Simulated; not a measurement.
Computed results, one entry a study.

```json
{"subject": "HgTe (model cell, started as CsCl type): phonons and vibrational spectra", "lattice_ang": [[3.7147, 0.0, 0.0], [0.0, 3.7147, 0.0], [0.0, 0.0, 3.7147]], "atoms": [["Hg", 1.0, 1.0, 1.0], ["Te", 0.5, 0.5, 0.5]], "method": "DFT PBEsol, scalar-relativistic, plane waves, PAW", "program": "unnamed code", "settings_of_one_run": "cutoff 420 eV, 12×12×12 k-mesh, 4×4×4 q-mesh, Methfessel-Paxton occupations, smearing width 0.15 eV", "cost": "2 runs, 8 min in all on 4 threads of Arm Neoverse V2, shared host (the runs of this entry)", "notes": "The structure was built from a prototype and need not be the compound’s stable phase. The program’s warnings: eigensolver not converged and vibrations at or below zero. With no gap, or one that is small against the smearing, the frequencies hang on the k mesh and the smearing, most of all near Kohn anomalies. Spin-orbit coupling is left out, which can matter for the heavy elements here. A phonon run warned that its eigensolver left some bands unconverged in a pass. The starting cell was built on a prototype and not taken from a measurement, so the phase need not exist. These are harmonic frequencies at zero temperature: anharmonic shifts, linewidths and thermal expansion are left out.", "results": {"space_group_within_0p01_a": "Pm-3m", "volume_per_atom": "25.6 Å³", "electronic_character": "no gap on this mesh", "highest_optical_mode_at_the_zone_centre_no_lo_to_term": "63.4 cm⁻¹", "lowest_optical_zone_centre_mode": "63.4 cm⁻¹", "lowest_mode_on_the_q_mesh_acoustic_modes_at_gamma_apart": "-78.5 cm⁻¹", "highest_frequency_on_the_path_or_at_a_solved_wavevector": "90.5 cm⁻¹", "imaginary_modes_on_the_4x4x4_q_mesh": "yes"}}
```

[Logs are printed without paths, hosts, clocks, repeated set-up lines and the standing remarks that a program may print on its own settings, such as how far it seeks lower states.]

[Hosts, paths, dates, database ids (printed as entryN), source tags and the programs' standing remarks are cut or masked in the printed files.]
